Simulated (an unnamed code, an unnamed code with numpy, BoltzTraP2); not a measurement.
# Band extrema and thermoelectric coefficients of KCuI2 (invented, alpha-NaFeO2 type), part 3 of 4

How do electrons and holes move in KCuI2 (invented, alpha-NaFeO2 type)? Find the band edges, their curvature and the transport coefficients against doping.

unnamed code; DFT PBE, scalar-relativistic, plane waves, PAW.

So far, gap on the ground-state mesh (eV): step 2 (a first look on a coarse mesh) 1.37; step 3 (rough relaxation) 1.50; step 4 (relaxation) 1.48; step 5 (tighter thresholds) 1.48. The relaxed cell has a = 4.419, c = 23.323 Å (conventional setting).

## Step 7: Curvature at the band edges

Central differences along 13 directions give the curvature at each extremum. Two step lengths are used, which the caption names.

input.yaml reads:

```yaml
crystal:
  lattice:
    - [2.2093572056, 1.2755729774, 7.7742409555]
    - [-2.2093572056, 1.2755729774, 7.7742409555]
    - [0.0, -2.5511459548, 7.7742409555]
  atoms:
    - { symbol: K, position: [1.0, 0.0, 0.0] }
    - { symbol: Cu, position: [0.5, 0.5, 0.5] }
    - { symbol: I, position: [0.2312679504, 0.2312679504, 0.2312679504] }
    - { symbol: I, position: [0.7687320496, 0.7687320496, 0.7687320496] }
kpoints:
  mp_grid: { grid: [9, 9, 9] }
hamiltonian:
  xc: pbe
scf:
  occupations: { method: gaussian, width: 0.01 }
  n_extra_bands: 10
output:
  eigenvalues: true
  eigenstates:
    kpoints:
      - [0.0, 0.0, 0.0]
      - [0.002813041, -0.002813041, 0.0]
      - [0.00162411, 0.00162411, -0.00324822]
      - [0.009898471, 0.009898471, 0.009898471]
      - [0.00313754, -0.000840701, -0.002296838]
      - [0.000840701, -0.00313754, 0.002296838]
      - [0.008988396, 0.005010156, 0.006999276]
      - [-0.005010156, -0.008988396, -0.006999276]
      [... 204 more points cut here ...]
checkpoint:
  read: start.run
  write: ck
  compress: false
  write_wavefunctions: false
  write_every: 100000
```

On the command line:

```
$ dft run input.yaml --threads 2 --pin off --max-ram 5120MiB --backend cpu --events-out ev --progress --plain --runs-dir out
```

Numbers of over 12 decimals in the logs are rounded to 6 here.

What it wrote:

```text
[...]
Crystal: 4 atoms, lattice volume = 131.456 Å³
Basis set: ecut = 420 eV, 2593 PW (Γ), FFT grids on a1−a3, a2−a3, a3
Bands: 41, of which v1, the nominal top of the filled ones, is band 31 counted from 1 (30 counted from 0)
Symmetry: 12 space group operations
[...]
k-points: 85 of 729
[...]
SCF iter   3: F=-23191.242491 eV  HF=-23191.242491 eV  |F-HF|=1.38e-10  |Δ(HF+E_count)|=  5.89e-10  Δρ=4.62e-7  dr2=1.51e-10  ethr=2.37e-12  ⟨swp⟩=1.0  Hψ=9860  notcnv=0
SCF 1 converged in 3 iterations: F = -23191.242491 eV  dr2 = 1.51e-10
[...]
SCF converged after 3 iterations
Free energy (F): -23191.242491 eV
[...]
Internal energy: -23191.242491 eV  (E = F + TS)
E sigma→0 (E₀):  -23191.242491 eV
Fermi energy:    7.132244 eV
[...]
--- Band table (eV; the first three rows and the last of 85) ---
  k-point 0: bands = [... 27 lower, 5.4504, 5.5597, 6.3322, 6.3322, 7.8709, 9.8748, 10.6220, 11.7747, ... 6 higher]
  k-point 1: bands = [... 27 lower, 5.5245, 5.6138, 6.1955, 6.3113, 8.3269, 10.2167, 10.5165, 11.3139, ... 6 higher]
  k-point 2: bands = [... 27 lower, 5.5806, 5.6421, 6.0147, 6.2903, 8.9789, 10.0174, 10.6200, 11.7969, ... 6 higher]
  k-point 84: bands = [... 27 lower, 5.5176, 5.6472, 6.1988, 6.3485, 9.0589, 10.0946, 10.1973, 11.4528, ... 6 higher]
```

Wall time 20 s (2 threads of Intel Xeon Platinum 8488C (Sapphire Rapids), shared host); peak memory 0.82 GiB.

Numbers from this step:

- gap: 1.476 eV
- least direct gap at the extrema: 1.539 eV

Principal masses from central differences at 0.008 and 0.03 1/Å; none where several bands meet, where no mass tensor could be fitted or where the gap at the point is too small for a parabola. Band extrema:

```csv
band,point,k1,k2,k3,valleys in the zone,degeneracy,E - E_VBM (eV),direct gap there (eV),m1 (m_e),m2 (m_e),m3 (m_e),DOS mass of one valley (m_e),conductivity mass (m_e),non-parabolicity (1/eV)
conduction,Γ,0,0,0,1,1,1.476,1.539,0.235,0.235,0.259,0.243,0.243,-
conduction,F,0,-0.5,-0.5,3,1,1.892,1.998,0.359,0.539,0.664,0.504,0.488,-
valence,T,-0.5,-0.5,-0.5,1,2,0,2.512,-,-,-,-,-,-
valence,L,0,0,-0.5,3,1,-0.073,2.434,0.672,5.07,23.3,4.3,1.74,-
```

Cartesian directions of the cell. Directional masses, by row:

```csv
band,point,branch from the edge,offset from the edge (eV),m along 100 (m_e),m along 010 (m_e),m along 001 (m_e),m along 110 (m_e),m along 101 (m_e),m along 011 (m_e),m along 111 (m_e)
conduction,Γ,1,0,0.235,0.235,0.259,0.235,0.246,0.246,0.243
conduction,F,1,0,0.529,0.402,0.564,0.598,0.588,0.487,0.638
valence,T,1,0,2.44,2.45,4.18,2.45,3.38,2.1,4.12
valence,T,2,0,0.507,0.507,4.18,0.507,0.885,1.05,0.668
valence,L,1,0,0.673,9.3,7.6,1.25,1.23,5.09,1.6
```

Band alignment, in eV, zero at the valence-band maximum:

```csv
,energy (eV)
conduction Γ,1.48
conduction F,1.89
valence T,0.00
valence T,0.00
valence L,-0.07
```

The refined gap is 1.476 eV, within a few meV of the value on the ground-state mesh. Spin–orbit coupling is left out, and with these heavy atoms it can move the edges and change the masses.

## Step 8: Transport from the interpolated bands

Boltzmann transport with one relaxation time: doping only moves the chemical potential, and τ drops out of the Seebeck and Hall coefficients.

This step: DFT PBE, scalar-relativistic, plane waves, PAW (unnamed code with numpy post-processing).

Numbers from this step:

- hole density-of-states mass at 300 K: 5.29 m_e, all valleys
- electron density-of-states mass at 300 K: 0.249 m_e, all valleys; rough where light
- gap used: 1.476 eV

Rigid bands, constant relaxation time; rows that the mesh does not resolve are left out; y agrees with x. Transport, by row, the first 40 of 48 rows:

```csv
T (K),"doping (cm^-3, + holes)",mu - E_VBM (eV),S x (uV/K),S z (uV/K),sigma/tau x (1/(Ω m s)),sigma/tau z (1/(Ω m s)),kappa_e/tau x (W/(m K s)),kappa_e/tau z (W/(m K s)),S² sigma/tau x (W/(m K² s)),S² sigma/tau z (W/(m K² s)),"R_H, B along z (cm³/C)",Lorenz number (1e-8 V²/K²),conductivity mass (m_e),minority/majority carriers,mean S with tau ~ 1/DOS (uV/K)
300,-1.00e21,2.109,-32.7,-26.5,5.95e19,4.62e19,4.29e14,3.28e14,6.37e10,3.24e10,-0.00616,2.39,0.512,1.10e-36,-6.2
300,-3.00e20,1.937,-45.9,-41.8,2.28e19,1.99e19,1.77e14,1.52e14,4.78e10,3.47e10,-0.021,2.59,0.388,2.90e-33,37.9
300,-1.00e20,1.76,-37.2,-36.9,9.44e18,8.54e18,6.83e13,6.15e13,1.31e10,1.16e10,-0.0625,2.41,0.308,8.30e-30,-14.9
300,-3.00e19,1.608,-76.1,-75.9,3.18e18,2.88e18,2.12e13,1.92e13,1.84e10,1.66e10,-0.208,2.22,0.275,1.00e-26,-46.7
300,-1.00e19,1.533,-137,-137,1.11e18,1.00e18,6.78e12,6.15e12,2.08e10,1.89e10,-0.625,2.04,0.263,5.50e-25,-98.9
300,-3.00e18,1.483,-225.1,-225,3.38e17,3.08e17,1.94e12,1.77e12,1.71e10,1.56e10,-2.08,1.91,0.258,1.20e-23,-180.4
300,-1.00e18,1.449,-314.8,-314.6,1.14e17,1.03e17,6.36e11,5.77e11,1.12e10,1.02e10,-6.25,1.87,0.256,1.40e-22,-267.5
300,-1.00e17,1.387,-510.8,-510.7,1.14e16,1.03e16,6.29e10,5.72e10,2.97e9,2.70e9,-62.5,1.84,0.255,1.50e-20,-462.2
300,1.00e17,0.2075,939,863.4,1.55e15,2.52e14,9.24e9,8.30e8,1.36e9,1.88e8,68.5,1.92,2.53,1.60e-20,830.5
300,1.00e18,0.1479,740.6,665,1.54e16,2.52e15,9.23e10,8.30e9,8.48e9,1.12e9,6.84,1.92,2.53,1.60e-22,632.1
300,3.00e18,0.1195,646.1,570.4,4.64e16,7.56e15,2.77e11,2.49e10,1.93e10,2.46e9,2.28,1.92,2.53,1.70e-23,537.6
300,1.00e19,0.0882,542.7,466.9,1.54e17,2.51e16,9.21e11,8.27e10,4.55e10,5.47e9,0.683,1.92,2.53,1.50e-24,434.2
300,3.00e19,0.0594,449.1,373,4.62e17,7.42e16,2.75e12,2.46e11,9.31e10,1.03e10,0.226,1.92,2.54,1.70e-25,340.7
300,1.00e20,0.0269,349,271.9,1.52e18,2.36e17,8.97e12,7.97e11,1.86e11,1.75e10,0.0666,1.9,2.57,1.40e-26,240.7
300,3.00e20,-0.005,263.3,184.1,4.46e18,6.28e17,2.54e13,2.21e12,3.09e11,2.13e10,0.0211,1.85,2.66,1.40e-27,156.6
300,1.00e21,-0.0456,179.9,98.4,1.40e19,1.49e18,7.06e13,5.84e12,4.52e11,1.45e10,0.00529,1.67,2.87,8.70e-29,87.1
600,-1.00e21,2.097,-63.3,-49.2,5.80e19,4.42e19,8.17e14,5.72e14,2.33e11,1.07e11,-0.00623,2.3,0.528,3.30e-18,-0.2
600,-3.00e20,1.911,-83.6,-74.8,2.22e19,1.91e19,3.65e14,2.96e14,1.55e11,1.07e11,-0.0212,2.7,0.4,4.00e-16,34.4
600,-1.00e20,1.743,-84.7,-82.1,9.12e18,8.20e18,1.43e14,1.24e14,6.55e10,5.53e10,-0.0631,2.59,0.32,3.10e-14,-25.1
600,-3.00e19,1.589,-139.2,-138.4,3.06e18,2.77e18,3.97e13,3.54e13,5.92e10,5.31e10,-0.209,2.15,0.286,2.00e-12,-91
600,-1.00e19,1.498,-216.9,-216.3,1.06e18,9.59e17,1.27e13,1.13e13,4.97e10,4.49e10,-0.628,1.99,0.275,3.50e-11,-166.2
600,-3.00e18,1.423,-314,-313.6,3.21e17,2.92e17,3.71e12,3.33e12,3.17e10,2.87e10,-2.09,1.92,0.271,5.00e-10,-261.4
600,-1.00e18,1.363,-406.7,-406.3,1.08e17,9.76e16,1.23e12,1.10e12,1.78e10,1.61e10,-6.28,1.9,0.27,4.80e-9,-353.4
600,-1.00e17,1.242,-604.3,-603.8,1.08e16,9.78e15,1.23e11,1.10e11,3.93e9,3.57e9,-62.8,1.89,0.27,5.00e-7,-550.6
600,1.00e17,0.4916,1020,987.5,1.10e15,1.07e14,5.92e9,1.23e9,1.15e9,1.04e8,53.6,0.941,3.65,5.00e-7,950.9
600,1.00e18,0.3726,821.6,789.2,1.10e16,1.07e15,5.89e10,1.21e10,7.46e9,6.67e8,5.36,0.935,3.65,5.00e-9,755.1
600,3.00e18,0.3157,727,694.6,3.31e16,3.21e15,1.77e11,3.63e10,1.75e10,1.55e9,1.79,0.935,3.65,5.60e-10,660.5
600,1.00e19,0.2534,623.2,591,1.10e17,1.07e16,5.89e11,1.21e11,4.29e10,3.73e9,0.535,0.935,3.65,5.00e-11,556.8
600,3.00e19,0.1965,528.6,496.7,3.31e17,3.19e16,1.76e12,3.62e11,9.24e10,7.87e9,0.178,0.934,3.66,5.50e-12,462.5
600,1.00e20,0.1336,425.1,394.2,1.10e18,1.05e17,5.83e12,1.21e12,1.98e11,1.63e10,0.053,0.932,3.68,4.90e-13,360
600,3.00e20,0.0751,331.1,303.1,3.25e18,3.01e17,1.71e13,3.59e12,3.56e11,2.76e10,0.0173,0.926,3.73,5.30e-14,268.6
600,1.00e21,0.0071,228.6,211.8,1.04e19,8.76e17,5.32e13,1.18e13,5.42e11,3.93e10,0.00482,0.912,3.91,4.30e-15,175.3
900,-1.00e21,2.075,-89.4,-66.5,5.55e19,4.08e19,1.11e15,6.98e14,4.44e11,1.81e11,-0.00638,2.13,0.557,6.90e-12,13.5
900,-3.00e20,1.875,-119.6,-104.4,2.12e19,1.78e19,5.20e14,3.86e14,3.03e11,1.93e11,-0.0216,2.63,0.422,3.00e-10,15
900,-1.00e20,1.706,-139.6,-131.2,8.53e18,7.54e18,2.15e14,1.71e14,1.66e11,1.30e11,-0.0645,2.72,0.344,8.00e-9,-45.7
900,-3.00e19,1.55,-200.7,-196.1,2.85e18,2.56e18,6.38e13,5.26e13,1.15e11,9.83e10,-0.213,2.42,0.307,2.00e-7,-126.5
900,-1.00e19,1.442,-281.7,-278.1,9.84e17,8.86e17,2.07e13,1.73e13,7.81e10,6.85e10,-0.637,2.28,0.296,2.40e-6,-211
900,-3.00e18,1.339,-380.5,-377.2,2.99e17,2.69e17,6.13e12,5.13e12,4.33e10,3.83e10,-2.12,2.23,0.292,3.00e-5,-310.6
900,-1.00e18,1.251,-473.7,-470.5,1.00e17,9.02e16,2.04e12,1.71e12,2.24e10,2.00e10,-6.36,2.22,0.291,2.80e-4,-404
900,-1.00e17,1.074,-664.8,-665.5,1.03e16,9.29e15,2.92e11,1.83e11,4.56e9,4.11e9,-61.6,2.85,0.29,0.027,-599.5
```

Mean of the diagonal. The Seebeck coefficient by p-type doping:

```csv
p-type doping (cm^-3),300 K (μV/K),600 K (μV/K),900 K (μV/K)
1.0e17,914,1009,192
1.0e18,715,811,828
3.0e18,621,716,757
1.0e19,517,612,656
3.0e19,424,518,562
1.0e20,323,415,458
3.0e20,237,322,364
1.0e21,153,223,262
```

The density of states has structure finer than the step of the table below, so its rows give means over 0.2 eV, whole bins alone (the curve runs from -1.5 to 2.96 eV). Peaks (eV: height): -0.90: 38.3, -0.86: 38.3, -0.26: 25.4, -0.12: 12.8, 2.72: 8.71.

Table of density of states by energy, zero at the valence-band maximum; means over each step:

```csv
energy (eV),density of states (states/eV/cell)
-1.4,0.188
-1.2,0
-1.0,7.02
-0.8,23.0
-0.6,0
-0.4,5.39
-0.2,12.8
0.0,1.80
0.2,0
0.4,0
0.6,0
0.8,0
1.0,0
1.2,0
1.4,0.00145
1.6,0.0423
1.8,0.0890
2.0,0.479
2.2,1.01
2.4,2.02
2.6,3.86
2.8,2.50
```

Settings: bands on 18×18×18 points, 3242 star functions (5 a point), sums on 120×120×120; no shift of the gap.

The thermal density-of-states mass of electrons, 0.25 mₑ, agrees with 0.24 mₑ from the curvature and the valley count.

## Step 9: BoltzTraP2

BoltzTraP2 reads the same dense bands, as an independent check.

This step: DFT PBE, scalar-relativistic, plane waves, PAW; rigid bands, constant relaxation time (BoltzTraP2 26.3.1).

On the command line:

```
$ btp2 -vv -n 2 interpolate -m 10 -e -0.1 -E 0.1 boltztrap.boltztrap
$ btp2 -vv -n 2 integrate interpolation.bt2 200:900:200
```

What it wrote:

```text
[... loader messages cut ...]
INFO    │ successfully loaded a VASP calculation
INFO    │ Fermi energy: 0.262138
INFO    │ Number of independent second-order linear response tensors: 2
INFO    │ Nvalence (before BANDANA) = 62.0
INFO    │ BANDANA output
INFO    │ 23 0.134106 0.180440 True
INFO    │ 24 0.143268 0.182369 True
INFO    │ 25 0.149536 0.182369 True
INFO    │ 26 0.199893 0.202935 True
INFO    │ 27 0.200299 0.206197 True
INFO    │ 28 0.203446 0.208502 True
INFO    │ 29 0.217921 0.235025 True
INFO    │ 30 0.224865 0.235025 True
INFO    │ 31 0.289249 0.338839 True
INFO    │ 32 0.355931 0.405013 True
INFO    │ Nvalence (after BANDANA chops off low and high lying bands) = 16.0
INFO    │ there are 580 irreducible k points in the input
INFO    │ 5800 irreducible k points have been requested
INFO    │ 12 unique rotations
INFO    │ 69600 total k points in the sphere
INFO    │ 6040 irreducible k points have been generated
INFO    │ the interpolation took 2.12 s
INFO    │ about to save the results to <dir>
INFO    │ saving the results took 0.321 s
INFO    │ successfully loaded a BT2 calculation
INFO    │ Fermi energy: 0.262138
INFO    │ sucessfully loaded interpolation.bt2
INFO    │ rebuilding the bands took 3.17 s
INFO    │ computing the DOS took 2.46 s
INFO    │ smoothing the DOS took 0.00072 s
INFO    │ Temperatures: [200. 400. 600. 800.]
INFO    │ Fermi level from DFT: 0.262138
INFO    │ Refined Fermi level: 0.262225
INFO    │ Intrinsic chemical potential for each T: [0.26222518 0.26222518 0.26222518 0.26222518]
INFO    │ Chemical potentials: [0.15735765 0.15767399 0.15799034 0.15830668 0.15862302 0.15893936
INFO    │  ...
INFO    │ computing the FD moments took 0.28 s
INFO    │ trace output file: interpolation.trace
INFO    │ conductivity/seebeck output file: interpolation.condtens
INFO    │ Hall coefficient output file: interpolation.halltens
INFO    │ JSON output file: interpolation.btj
```

The job ended after 13 s (2 threads; peak memory 1.5 GiB).

[end of part 3 of 4]

[Launcher and loader lines and one remark on files are left out of these logs.]

[Logs are printed without paths, hosts, clocks, repeated set-up lines and the standing remarks that a program may print on its own settings, such as how far it seeks lower states.]

[Hosts, paths, dates, database ids (printed as entryN), source tags and the programs' standing remarks are cut or masked in the printed files.]
